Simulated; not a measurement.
# 1T-BiSBr monolayer: gap against applied field, fitted and tested on a withheld row

System: 1T-BiSBr monolayer, 1 Br, 1 Bi and 1 S in the cell. Cell as run: a = 3.989, b = 3.989, c = 21.334 Å, angles 90.0, 90.0, 120.0°, 3 atoms. From the study “1T-BiSBr monolayer in a perpendicular field”.

Method: plane-wave DFT, LDA, built-in PAW (set soft_1); response to a field along the normal, atoms held; PAW set soft_1. The program's warnings: xc potential rough in thin density. Semilocal functionals give gaps that are too small, and excitons are not included. The field series itself is without spin-orbit coupling.

The smaller of the gaps on the path and on the k-mesh, counted as 0 under 0.03 eV.

Computed values, one withheld:

```tsv
applied field (V/Å)	gap (eV)
-0.05	?
0	1.6739
0.05	1.6697
0.1	1.6654
0.2	1.6567
0.3	1.6478
```

**Question.** Choose a law, fit it, and give the withheld gap (applied field = -0.05 V/Å).

**Law.** A field shifts band edges to first order where they sit on different layers and to second order through mixing, so the gap is fitted as a parabola in the field. In symbols, E_g = c0 + c1 F + c2 F², with gap in eV.

**Fit.** Least squares on 5 rows gives c0 = 1.67391, c1 = -0.084002 and c2 = -0.010107.

```tsv
applied field (V/Å)	computed	fit	computed − fit
0	1.6739	1.67391	-0.00001
0.05	1.6697	1.66968	0.00002
0.1	1.6654	1.66541	-0.00001
0.2	1.6567	1.65671	-0.00001
0.3	1.6478	1.64780	0.00000
```

The linear term is -0.084 eV per V/Å and the quadratic one -0.0101 eV per (V/Å)².

**Prediction.** At applied field = -0.05 V/Å the law predicts 1.67808 eV. The computed value is 1.6781 eV, within one unit of its last digit of the prediction. The row lies beyond the fitted rows, so this is an extrapolation. The miss is of the size of the rounding of the printed values.

Measured cost of this study's runs, whether or not they are used above (LDA, BiSBr, 3 atoms, k-mesh 12×12×1, cutoff 420 eV), all on 4 threads of Arm Neoverse V2, shared host:

| run | runs | wall time |
| --- | --- | --- |
| SCF, bands and DOS | 2 | 8.6 s each |
| SCF and bands | 4 | 5 s each |

[Logs are printed without paths, hosts, clocks, repeated set-up lines and the standing remarks that a program may print on its own settings, such as how far it seeks lower states.]

[Hosts, paths, dates, database ids (printed as entryN), source tags and the programs' standing remarks are cut or masked in the printed files.]

[Maps of the electrostatic potential energy from the program leave out the sawtooth potential of an applied field or a dipole correction, so their vacuum need not be flat; planar profiles and work functions include it.]
